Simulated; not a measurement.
# Quasiparticle gap of PtSe2/PtSe2 (1T bilayer), part 2 of 2

Aim: the quasiparticle gap of PtSe2/PtSe2 (1T bilayer), starting from PBE.

PBE, then G0W0 on it, plane waves, PAW. Known limits of the many-body steps: not at the basis limit; coarse mesh for a sheet; no spin polarisation; d states lean on the start; no spin-orbit coupling.

So far. Step 2 (Bands along the symmetry lines): The gap is indirect, with the least direct gap 0.18 eV higher. Step 3 (One-shot GW): The gap on the mesh goes from 1.20 eV to 1.83 eV, a correction of +0.63 eV. Between the two edge states, bare exchange in place of the xc potential would open the gap by 4.60 eV, and correlation takes back 3.97 eV. The start differs from the 0.84 eV found before because this mesh misses an edge.

## Step 3: One-shot GW (continued)

Level of this step: G0W0 on PBE, plane waves, PAW.

How the two edges are built up, in eV (the quasiparticle level is the starting level plus Σx plus Σc less Vxc):

| run | edge | start | Σx | Σc | Vxc | Z | QP |
| --- | --- | --- | --- | --- | --- | --- | --- |
| G0W0 | valence top | -5.33 | -18.71 | 1.48 | -17.00 | 0.71 | -5.57 |
| G0W0 | conduction bottom | -4.13 | -16.10 | -2.49 | -18.98 | 0.72 | -3.74 |

## Step 4: What spin-orbit coupling does to the gap

Spin-orbit coupling can split or shift the edges; a non-collinear run measures by how much.

This step: DFT, PBE with spin-orbit coupling, plane waves, PAW.

input.yaml reads:

```yaml
crystal:
  lattice:
    - [3.7099653742, 0.0, 0.0]
    - [-1.8549826871, 3.2129242612, 0.0]
    - [0.0, 0.0, 40.9]
  atoms:
    - { symbol: Pt, position: [0.0, 0.0, 0.4243874778] }
    - { symbol: Se, position: [0.3333333333, 0.6666666667, 0.4566293747] }
    - { symbol: Se, position: [0.6666666667, 0.3333333333, 0.3920469516] }
    - { symbol: Pt, position: [0.6666666667, 0.3333333333, 0.5756125222] }
    - { symbol: Se, position: [0.0, 0.0, 0.6079530484] }
    - { symbol: Se, position: [0.3333333333, 0.6666666667, 0.5433706253] }
  periodic: [true, true, false]
kpoints:
  mp_grid: { grid: [6, 6, 1] }
  band_path:
    path:
      - [0.0, 0.0, 0.0]
      - [0.5, 0.0, 0.0]
      - [0.3333333333, 0.3333333333, 0.0]
      - [0.1, 0.1, 0.0]
      - [0.25, 0.0, 0.0]
      - [0.2, 0.0, 0.0]
    npoints: 1
hamiltonian:
  xc: pbe
scf:
  occupations: { method: fermi_dirac, width: 0.02 }
  n_extra_bands: 12
magnetization:
  noncollinear: true
  spin_orbit: true
output:
  eigenvalues: true
```

Command:

```bash
> dft run input.yaml --threads 8 --pin off --max-ram 17510MiB --backend cpu --events-out ev --progress --plain --runs-dir out
```

Numbers of over 12 decimals in the logs are rounded to 6 here.

Log:

```text
[...]
non-collinear run that drives no moment, with spin-orbit: no starting moment large enough to seed its density (crystal.atoms[].spin), no starting occupations that ask for one, no magnetisation constraint and no magnetic field, so the semilocal B_xc is pinned to zero
Crystal: 6 atoms, lattice volume = 487.521 Å³
Basis set: ecut = 420 eV, 9557 PW (Γ)
Bands: 112, of which v1, the nominal top of the filled ones, is band 100 counted from 1 (99 counted from 0)
Symmetry: 12 space group operations + 12 with time reversal
[...]
k-points: 7 of 36
Projection manifold: j_resolved (fully-relativistic pseudo-atomic orbitals)
[...]
SCF iter   1: F=—  HF=-46996.175274 eV  |F-HF|=—  |Δ(HF+E_count)|=         —  Δρ=4.22e-2  dr2=9.22e0  dr2_m=0.00e0 (ungated)  ethr=3.10e-3  |M|=0.00e0 ∫|m|=0.00e0 μB  |m|>n=0.0e0 m-floor=0.0e0 τ_xc=0.0e0  β_m=0.30  ⟨swp⟩=15.1  Hψ=2609  notcnv=0
[...]
spin=Noncollinear: Resta preconditioning applied to the charge; magnetization (m_x, m_y, m_z) channels mix plain (no charge-response kernel on spin).
SCF iter   2: F=—  HF=-46994.618275 eV  |F-HF|=—  |Δ(HF+E_count)|=    1.56e0  Δρ=1.63e-2  dr2=5.19e-1  dr2_m=0.00e0 (ungated)  ethr=3.10e-3  |M|=0.00e0 ∫|m|=0.00e0 μB  |m|>n=0.0e0 m-floor=0.0e0 τ_xc=0.0e0  β_m=0.32  ⟨swp⟩=3.1  Hψ=769  notcnv=0  defer=28
[...]
SCF iter  10: F=-46994.535765 eV  HF=-46994.535765 eV  |F-HF|=1.18e-8  |Δ(HF+E_count)|=   3.59e-7  Δρ=1.88e-6  dr2=3.85e-8  dr2_m=0.00e0 (ungated)  ethr=1.00e-10  |M|=0.00e0 ∫|m|=0.00e0 μB  |m|>n=0.0e0 m-floor=0.0e0 τ_xc=0.0e0  ⟨swp⟩=16.6  Hψ=1496  notcnv=0
SCF 1 converged in 10 iterations: F = -46994.535765 eV  dr2 = 3.85e-8
[...]
SCF converged after 10 iterations
Magnetization: |M| = 0.0000 μB,  M = (+0.0000, +0.0000, +0.0000) μB
Absolute magnetization: 0.0000 μB (∫|m|)
  site 0: m = (+0.0000, +0.0000, +0.0000) μB, |m| = 0.0000 μB  (R = 1.04 Å)
  site 1: m = (+0.0000, +0.0000, +0.0000) μB, |m| = 0.0000 μB  (R = 1.04 Å)
  site 2: m = (+0.0000, +0.0000, +0.0000) μB, |m| = 0.0000 μB  (R = 1.04 Å)
  site 3: m = (+0.0000, +0.0000, +0.0000) μB, |m| = 0.0000 μB  (R = 1.04 Å)
  site 4: m = (+0.0000, +0.0000, +0.0000) μB, |m| = 0.0000 μB  (R = 1.04 Å)
  site 5: m = (+0.0000, +0.0000, +0.0000) μB, |m| = 0.0000 μB  (R = 1.04 Å)
Free energy (F): -46994.535765 eV
[...]
Internal energy: -46994.535765 eV  (E = F + TS)
E sigma→0 (E₀):  -46994.535765 eV
Fermi energy:    -4.701302 eV
[...]
--- Band table (eV; the first three rows and the last of 7) ---
  k-point 0: bands = [... 96 lower, -5.5256, -5.5256, -5.4501, -5.4501, -2.7939, -2.7939, -2.7488, -2.7488, ... 8 higher]
  k-point 1: bands = [... 96 lower, -5.6162, -5.6162, -5.2786, -5.2786, -4.1218, -4.1218, -3.9006, -3.9006, ... 8 higher]
  k-point 2: bands = [... 96 lower, -6.2530, -6.2530, -5.9729, -5.9729, -4.0627, -4.0627, -3.5619, -3.5619, ... 8 higher]
  k-point 6: bands = [... 96 lower, -6.5404, -6.5404, -6.3993, -6.3993, -4.0595, -4.0595, -3.9035, -3.9035, ... 8 higher]
```

The job ended after 26 s (8 threads of Arm Neoverse V2, shared host; peak memory 4.1 GiB).

This step gave:

```
gap                             : 0.8219 eV
valence top at                  : k = (0.100, 0.100, 0.000)
conduction bottom at            : k = (0.250, 0.000, 0.000)
least direct gap                : 0.9833 eV
cell height                     : 40.9 Å
thickness between outer atoms   : 8.831 Å
ionisation potential (top face) : 5.261 eV
electron affinity (top face)    : 4.439 eV
```

The gap stands −0.02 eV against PBE.

With spin-orbit coupling the PBE gap goes from 0.839 eV to 0.822 eV, a change of −0.017 eV, read at the same corners and edge points and on the mesh. Added to the G0W0 gap, 1.833 eV, it gives 1.815 eV.

## Step 5: Outcome

| Quantity | Value |
| --- | --- |
| PBE gap | 0.84 eV, indirect |
| G0W0 gap on the mesh | 1.83 eV, from k = (0.000, 0.167, 0.000) to k = (0.000, 0.167, 0.000) |
| with the spin-orbit change | 1.82 eV |
| GW settings | 6×6×1 mesh, 719 empty bands, screening to 75 eV |
| known limits | not at the basis limit; coarse mesh for a sheet; no spin polarisation; d states lean on the start |

What this shows: The starting gap on the GW mesh lies 0.36 eV above that of the first step, which used other files or more points, so the gap over the zone is lower by roughly that much. G0W0 changes the gap by +0.63 eV, from 1.20 eV to 1.83 eV on the mesh: the valence edge shifts by −0.24 eV and the conduction edge by +0.39 eV on the run's own scale; in a sheet such absolute shifts are far from their band limit. Z is 0.71 and 0.72 at the edges, as usual for well-defined quasiparticles. The GW step took 6.1 min, about 89 times the 4.1 s of the PBE step. The run is at finite bands, cutoff and mesh; with a second rung (340 bands and 41 eV gave 1.77 eV, 769 bands and 75 eV 1.83 eV), a line in one over the bands estimates the limit at 1.88 eV on this mesh. The mesh in the plane is coarse for a sheet; gap and any exciton binding can still move on denser ones. The runs have no spin polarisation. For a closed low-spin shell that is the natural state; where a d or f shell is open it is a constraint, and the gap is then not the crystal's own. With d states at the gap, one-shot GW leans hard on its start.

[Paths, hosts, dates, memory and timing lines, banners, echoed tables and standing remarks are left out of the program output.]

[Logs are printed without paths, hosts, clocks, repeated set-up lines and the standing remarks that a program may print on its own settings, such as how far it seeks lower states.]

[Runs of the session that timed out or met a known fault of the program may be left out.]

[Cells called generated may have been cut or substituted from an entry of the Crystallography Open Database or the Materials Project.]

[Hosts, paths, dates, database ids (printed as entryN), source tags and the programs' standing remarks are cut or masked in the printed files.]
